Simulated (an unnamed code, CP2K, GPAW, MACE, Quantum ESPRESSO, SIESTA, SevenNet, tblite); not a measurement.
## Random rock-salt alloy of CaS and PbS (64 atoms): one structure in several programs

Wanted: errors of other methods on random rock-salt alloy of CaS and PbS (64 atoms). A plane-wave run serves as the reference.

Calculated with Quantum ESPRESSO 7.5; Kohn-Sham DFT, PBE, SSSP efficiency 1.3.0 pseudopotentials, plane waves.

### 1. The structure

The cell holds 64 atoms: 24 Ca, 32 S and 8 Pb. Cell: a = 11.503 Å, b = 11.503 Å, c = 11.503 Å, α = 90.0°, β = 90.0°, γ = 90.0°. It derives from CaS (rock-salt), repeated 2×2×2. Rock-salt CaS, 2 x 2 x 2 conventional cells, 8 of 32 Ca sites given to Pb at random (x = 0.250), lattice by Vegard's rule (a = 5.752 Å); not relaxed, displaced by a Gaussian of 0.02 Å. Then every atom was moved at random, 0.02 Å r.m.s. a Cartesian component.

### 2. Plane-wave reference

File pw.in:

```
&control
  calculation = 'scf'
  pseudo_dir = './pseudo'
  outdir = './tmp'
  disk_io = 'none'
  tprnfor = .true.
  tstress = .true.
/
&system
  ibrav = 0
  nat = 64
  ntyp = 3
  ecutwfc = 45
  ecutrho = 360
  nosym = .true.
  occupations = 'smearing'
  smearing = 'fd'
  degauss = 0.003675
/
&electrons
  conv_thr = 3.2e-07
  electron_maxstep = 100
  mixing_beta = 0.2
  mixing_mode = 'local-TF'
  diagonalization = 'david'
/
ATOMIC_SPECIES
Ca 40.078 Ca.upf
S 32.060 S.upf
Pb 207.200 Pb.upf
CELL_PARAMETERS angstrom
11.50300 0.00000 0.00000
0.00000 11.50300 0.00000
0.00000 0.00000 11.50300
ATOMIC_POSITIONS crystal
Ca 0.00158 0.00806 0.00216
S 0.25291 0.00489 0.00109
Pb 0.99820 0.25331 0.24927
S 0.25199 0.25106 0.25080
Ca 0.24725 0.99627 0.25193
S 0.99989 0.99992 0.24963
Ca 0.24738 0.24595 0.99999
S 0.99800 0.24900 0.00108
Pb 0.00367 0.99827 0.49561
S 0.24532 0.99752 0.49532
Ca 0.99657 0.24747 0.75295
S 0.24546 0.25109 0.74767
[... 48 atom lines left out ...]
Pb 0.75322 0.50250 0.74618
S 0.49900 0.50226 0.74654
Ca 0.75174 0.75396 0.50093
S 0.49939 0.74707 0.50079
K_POINTS gamma
```

On the command line:

```sh
> OMP_NUM_THREADS=1 mpirun -np 4 pw.x -in pw.in > output.txt
```

What it wrote:

```text
Program PWSCF
     gamma-point specific algorithms are used
     one sub-group per band group will be used
     scalapack distributed-memory algorithm (size of sub-group:  2*  2 procs)
     Parallelization info
     sticks:   dense  smooth     PW     G-vecs:    dense   smooth      PW
     Min        3382    1693    421               296197   104801   13074
     Max        3384    1696    426               296204   104808   13076
     Sum       13533    6777   1693              1184799   419213   52299
     bravais-lattice index     =            0
     lattice parameter (alat)  =      21.7375  a.u.
     unit-cell volume          =   10271.4075 (a.u.)^3
     number of atoms/cell      =           64
     number of atomic types    =            3
[... lines left out ...]
     number of k points=     1  Fermi-Dirac smearing, width (Ry)=  0.0037
[... lines left out ...]
     total energy              =   -9542.29760007 Ry
[... lines left out ...]
     total energy              =   -9541.34131913 Ry
[... lines left out ...]
     total energy              =   -9541.78956095 Ry
[... lines left out ...]
     c_bands:  1 eigenvalues not converged
[... lines left out ...]
     c_bands:  1 eigenvalues not converged
[... lines left out ...]
     total energy              =   -9541.83870547 Ry
[... lines left out ...]
     total energy              =   -9541.83870544 Ry
[... lines left out ...]
   -32.9621 -32.9577 -32.9503 -32.9072 -32.9043 -32.8982 -32.8526 -32.8429
   -32.8384 -32.8070 -32.7997 -32.7850 -32.7467 -32.7362 -32.7065 -32.6391
[...]
11.3258  11.3439  11.3515  11.3713  11.3825  11.3988  11.4244  11.4334
    11.4546  11.4736  11.4987  11.5054  11.5253  11.5357  11.5485  11.5789
    11.5892  11.6201  11.6267  11.6500  11.6643  11.6701
     the Fermi energy is     8.1946 ev
!    total energy              =   -9541.83870526 Ry
     estimated scf accuracy    <       0.00000030 Ry
     smearing contrib. (-TS)   =      -0.00000000 Ry
     internal energy E=F+TS    =   -9541.83870525 Ry
     The total energy is F=E-TS. E is the sum of the following terms:
     one-electron contribution =    -976.50954507 Ry
     hartree contribution      =     728.86904547 Ry
     xc contribution           =    -914.11354309 Ry
     ewald contribution        =   -2552.48260531 Ry
     one-center paw contrib.   =   -5827.60205725 Ry
     convergence has been achieved in  29 iterations
     Forces acting on atoms (cartesian axes, Ry/au):
     atom    1 type  1   force =    -0.00405693   -0.01843562   -0.00623453
     atom    2 type  2   force =    -0.00632475    0.01450109   -0.00339116
     atom    3 type  3   force =     0.00774864   -0.00949697    0.01048136
[...]
atom   63 type  1   force =    -0.00078951   -0.00299102   -0.00296548
     atom   64 type  2   force =     0.00652934    0.00811419    0.00155089
     Total force =     0.160709     Total SCF correction =     0.001391
     Computing stress (Cartesian axis) and pressure
          total   stress  (Ry/bohr**3)                   (kbar)     P=       20.61
   0.00013940  -0.00000025  -0.00000050           20.51       -0.04       -0.07
  -0.00000025   0.00013740  -0.00000003           -0.04       20.21       -0.00
  -0.00000050  -0.00000003   0.00014352           -0.07       -0.00       21.11
     Message from routine punch:
     Nothing written, as per user request (disk_io='none')
```

It took 5.4 min on 4 MPI ranks of Arm Neoverse V2, shared host; peak memory 3.5 GiB.

Banners, paths, timers and routine set-up lines are dropped from the logs unmarked, and long logs keep their key lines alone; longer cuts are marked.

Numbers from this run:

- r.m.s. force component: 0.2982 eV/Å
- longest force: 1.12 eV/Å
- pressure: 2.061 GPa
- gap (highest filled to lowest empty level): 1.903 eV

### 3. What was run beside it

The programs:
- CP2K 2026.2: Gaussian basis with GTH pseudopotentials and a plane-wave density; labels give functional, basis (MOLOPT sets; SR short-range, UZH the newer set with its own potentials), grid cutoff/relative cutoff and solver (OT: orbital transformation; TRS4, TC2, SIGN: linear-scaling purification with its sparsity filter), or its built-in tight binding.
- GPAW 26.7.0: PAW with atomic orbitals (LCAO), plane waves or a real-space grid of spacing h.
- MACE: machine-learned potential, published weights.
- Quantum ESPRESSO 7.5: plane waves; labels (QE) give functional, pseudopotential set and cutoffs of waves/density.
- SIESTA 5.4.2: numerical atomic orbitals, whose automatically made sets are far from complete, with PseudoDojo norm-conserving potentials that we converted to its format (checked against plane waves on the same files for H, C, O, Si, Ge and Ca alone); labels give functional, basis size, energy shift and mesh cutoff.
- SevenNet: machine-learned potential, published weights.
- tblite 0.8.0: extended tight binding, driven from Python.

All use the same cell and atoms; the electronic-structure runs use the same k-mesh, and an electronic temperature of 580 K (0.05 eV) where levels are smeared.

Differences are against the plane-wave reference, forces as r.m.s. over components; share is that over the reference's r.m.s. force, slope the least-squares factor from reference forces to these. Total energies of different programs have different zeros and aren't compared.

| run | Δ force, r.m.s. (meV/Å) | share (%) | slope | Δ pressure (GPa) | Δ gap (eV) | cores | CPU time | memory (GiB) |
| --- | --- | --- | --- | --- | --- | --- | --- | --- |
| reference | - | - | - | - | - | 4 | 22 min | 3.5 |
| CP2K LDA, DZVP-MOLOPT-SR, 600/50 Ry, diagonalisation | 69.5 | 23.3 | 0.804 | -4.32 | -0.0502 | 2 | - | - |
| CP2K PBE+D3(BJ), DZVP-MOLOPT-SR, 600/50 Ry, diagonalisation | 16.4 | 5.51 | 0.992 | -1.77 | 0.0682 | 2 | - | - |
| CP2K PBE, DZVP-MOLOPT-SR, 210/50 Ry, diagonalisation (coarse) | 15.9 | 5.32 | 0.990 | 0.543 | 0.0682 | 2 | - | - |
| CP2K PBE, DZVP-MOLOPT-SR, 600/20 Ry, diagonalisation (coarse) | 18.0 | 6.03 | 0.970 | 0.505 | 0.0686 | 2 | - | - |
| CP2K PBE, DZVP-MOLOPT-SR, 600/50 Ry, diagonalisation | 16.2 | 5.43 | 0.992 | 0.545 | 0.0682 | 2 | - | - |
| CP2K PBE, DZVP-MOLOPT-SR, 840/50 Ry, diagonalisation | 16.2 | 5.42 | 0.992 | 0.545 | 0.0682 | 4 | - | - |
| CP2K PBE, SZV-MOLOPT-SR, 600/50 Ry, diagonalisation (coarse) | 397 | 133 | 0.172 | 3.08 | -1.08 | 1 | - | - |
| CP2K PBE, TZV2P-MOLOPT (SR for Ca, Pb), 600/50 Ry, diagonalisation | 13.3 | 4.47 | 0.986 | 0.273 | 0.0988 | 4 | - | - |
| CP2K PBE, TZVP-UZH, 600/50 Ry, diagonalisation | 16.7 | 5.59 | 1.051 | 0.595 | 0.0689 | 4 | - | - |
| CP2K PBEsol, PBE potentials, DZVP-MOLOPT-SR, 600/50 Ry, diagonalisation | 11.5 | 3.86 | 1.003 | -1.25 | -0.0379 | 2 | - | - |
| GPAW PBE, LCAO dzp, h 0.2 Å | 27.3 | 9.15 | 1.048 | - | 0.0106 | 1 | - | - |
| GPAW PBE, LCAO dzp, h 0.2 Å, other mixer settings | 27.1 | 9.10 | 1.050 | - | 0.0106 | 1 | - | - |
| GPAW PBE, LCAO dzp, h 0.28 Å (coarse) | 35.9 | 12.0 | 1.034 | - | 0.0124 | 1 | - | - |
| GPAW PBE, LCAO szp(dzp), h 0.2 Å (coarse) | 30.6 | 10.3 | 1.069 | - | 0.227 | 1 | - | - |
| GPAW revPBE, LCAO dzp, h 0.2 Å | 30.0 | 10.1 | 1.060 | - | 0.0647 | 1 | - | - |
| MACE MP-0b2 small potential | 57.9 | 19.4 | 0.864 | -0.158 | - | 1 | - | - |
| MACE MP-0b3 medium potential | 43.4 | 14.6 | 0.917 | -0.380 | - | 1 | - | - |
| QE PBE, sssp-1.3.0-efficiency, 45/360 Ry, rmm-davidson | 0.3 | 0.101 | 1.000 | 0.0057 | 0 | 4 | 19 min | 3.6 |
| SIESTA PBE, DZ, shift 0.01 Ry, mesh 300 Ry (coarse) | 158 | 53.1 | 1.339 | 0.614 | 0.538 | 1 | - | - |
| SIESTA PBE, DZP, shift 0.01 Ry, mesh 150 Ry (coarse) | 124 | 41.6 | 0.932 | 3.92 | 0.214 | 1 | - | - |
| SIESTA PBE, DZP, shift 0.01 Ry, mesh 300 Ry | 124 | 41.6 | 0.932 | 3.92 | 0.215 | 1 | - | - |
| SIESTA PBE, SZ, shift 0.01 Ry, mesh 300 Ry (coarse) | 193 | 64.7 | 1.455 | 0.842 | 0.138 | 1 | - | - |
| SIESTA PBE, SZP, shift 0.01 Ry, mesh 300 Ry (coarse) | 129 | 43.2 | 0.941 | 4.62 | 0.234 | 1 | - | - |
| SevenNet l3i5 potential | 48.2 | 16.2 | 1.044 | 0.221 | - | 1 | - | - |
| tblite IPEA1-xTB | 149 | 49.9 | 0.693 | -10.3 | - | 1 | - | - |

Rows marked coarse were listed beforehand as settings not expected to be converged; some can still land near the reference.

CPU time is summed over cores on a shared host, where runs went side by side, so it is rough. Memory under MPI is the largest rank's times the ranks.

Left out of the table, since they converged to an unphysical state: CP2K GFN1-xTB, diagonalisation (forces off by up to 2.8 eV/Å).

Runs without a result: tblite GFN2-xTB (not converged).

Mean charges by element (e), by run and scheme:

| run | scheme | Ca | S | Pb |
| --- | --- | --- | --- | --- |
| CP2K LDA, DZVP-MOLOPT-SR, 600/50 Ry, diagonalisation | Mulliken | +0.52 | -0.48 | +0.36 |
| CP2K PBE+D3(BJ), DZVP-MOLOPT-SR, 600/50 Ry, diagonalisation | Mulliken | +0.59 | -0.58 | +0.54 |
| CP2K PBE, DZVP-MOLOPT-SR, 600/50 Ry, diagonalisation | Mulliken | +0.59 | -0.58 | +0.54 |
| CP2K PBE, DZVP-MOLOPT-SR, 840/50 Ry, diagonalisation | Mulliken | +0.59 | -0.58 | +0.54 |
| CP2K PBE, TZV2P-MOLOPT (SR for Ca, Pb), 600/50 Ry, diagonalisation | Mulliken | +1.31 | -1.19 | +0.81 |
| CP2K PBE, TZVP-UZH, 600/50 Ry, diagonalisation | Mulliken | +1.03 | -1.00 | +0.90 |
| CP2K PBEsol, PBE potentials, DZVP-MOLOPT-SR, 600/50 Ry, diagonalisation | Mulliken | +0.54 | -0.53 | +0.51 |
| SIESTA PBE, DZP, shift 0.01 Ry, mesh 300 Ry | Hirshfeld | +0.25 | -0.26 | +0.31 |
| tblite IPEA1-xTB | Mulliken | +0.40 | -0.40 | +0.41 |

Within one program, basis, potentials and functional, energies share a zero. Each run against its twin at the usual cutoff or grid and solver:

| run | twin | Δ energy (meV/atom) | Δ force, r.m.s. (meV/Å) | CPU time over the twin's |
| --- | --- | --- | --- | --- |
| CP2K PBE, DZVP-MOLOPT-SR, 210/50 Ry, diagonalisation | DZVP-MOLOPT-SR, 600/50 Ry, diagonalisation | 0.0789 | 5.27 | - |
| CP2K PBE, DZVP-MOLOPT-SR, 600/20 Ry, diagonalisation | DZVP-MOLOPT-SR, 600/50 Ry, diagonalisation | 0.998 | 16.4 | - |
| CP2K PBE, DZVP-MOLOPT-SR, 840/50 Ry, diagonalisation | DZVP-MOLOPT-SR, 600/50 Ry, diagonalisation | -1.0e-4 | 0.059 | - |
| GPAW PBE, LCAO dzp, h 0.2 Å, other mixer settings | LCAO dzp, h 0.2 Å | 1.0e-4 | 2.40 | - |
| GPAW PBE, LCAO dzp, h 0.28 Å | LCAO dzp, h 0.2 Å | 213 | 39.0 | - |
| QE PBE, sssp-1.3.0-efficiency, 45/360 Ry, rmm-davidson | sssp-1.3.0-efficiency, 45/360 Ry | 0 | 0.3 | 0.88 |
| SIESTA PBE, DZP, shift 0.01 Ry, mesh 150 Ry | DZP, shift 0.01 Ry, mesh 300 Ry | -0.485 | 3.68 | - |

### 4. Results

```json
{
 "reference r.m.s. force component": "0.298 eV/Å",
 "nearest in forces": "QE PBE, sssp-1.3.0-efficiency, 45/360 Ry, rmm-davidson, 0.10 %",
 "farthest in forces": "CP2K PBE, SZV-MOLOPT-SR, 600/50 Ry, diagonalisation (coarse), 133 %"
}
```

What this shows: With the reference's own potentials and cutoffs, another solver or threshold moves forces by 0.10 % (QE PBE, sssp-1.3.0-efficiency, 45/360 Ry, rmm-davidson). The PBE runs in local orbitals, coarse settings apart, differ by 4.5 % (CP2K PBE, TZV2P-MOLOPT (SR for Ca, Pb), 600/50 Ry, diagonalisation) to 42 % (SIESTA PBE, DZP, shift 0.01 Ry, mesh 300 Ry); basis, grid and potentials can all enter. Tight binding differs by 50 % (tblite IPEA1-xTB); it is another model, with fitted parameters of its own, and the xTB methods hold dispersion. Machine-learned potentials differ by 15 % (MACE MP-0b3 medium potential) to 19 % (MACE MP-0b2 small potential); they were trained on other programs' data. Rows with another functional or a dispersion term differ by 3.9 % (CP2K PBEsol, PBE potentials, DZVP-MOLOPT-SR, 600/50 Ry, diagonalisation) to 23 % (CP2K LDA, DZVP-MOLOPT-SR, 600/50 Ry, diagonalisation), which mixes the change of model with differences of basis and potentials, some of them made for another functional. IPEA1-xTB was fitted to ionisation energies and electron affinities, not to forces or charges. Runs with settings chosen to be coarse differ by 5.3 % (CP2K PBE, DZVP-MOLOPT-SR, 210/50 Ry, diagonalisation) to 133 % (CP2K PBE, SZV-MOLOPT-SR, 600/50 Ry, diagonalisation), their programs' other errors included. At the same functional, gaps differ from the reference's 1.90 eV by between -1.08 and +0.54 eV. A likely cause of the wide gaps: compact atomic orbitals describe empty levels worse than filled ones. These are spacings on the run's k-points, which needn't hold the band edges. In pressure, SIESTA PBE, SZP, shift 0.01 Ry, mesh 300 Ry misses by +4.6 GPa, at the same functional. Charges hang on model, scheme and program or settings: among these rows the mean for Ca runs from +0.25 to +1.31 e. In the reference: filled and empty levels are parted by 1.90 eV on the run's k-points; the mesh holds the band edges only if they fold onto it, so the gap at this level can be narrower or closed. Periodic xTB results under one method name differ between programs and library versions. The potentials hold different valence shells: 544 electrons in the reference, 464 in CP2K with TZVP-UZH; this bears on differences. The reference's pressure holds the uncorrected Pulay stress of its 45 Ry basis, so small pressure differences, and their order, may be the reference's own error. Machine-learned potentials mimic data converged in k, so the reference's own k-point error enters their differences. The host structure and its lattice constant were typed by rule, without a check against the phase diagram. The reference's pressure of 2.1 GPa belongs to a cell and atoms that aren't relaxed at this level. The electronic-structure runs sample only Γ, in a cell whose shortest periodic width is 12 Å. Spin–orbit coupling is left out, which matters for the levels of the heavy elements.

[Also dropped from logs without a mark: logging warnings of Python, and SIESTA's first energy breakdown and zero terms.]

[Logs are printed without paths, hosts, clocks, repeated set-up lines and the standing remarks that a program may print on its own settings, such as how far it seeks lower states.]

[Hosts, paths, dates, database ids (printed as entryN), source tags and the programs' standing remarks are cut or masked in the printed files.]
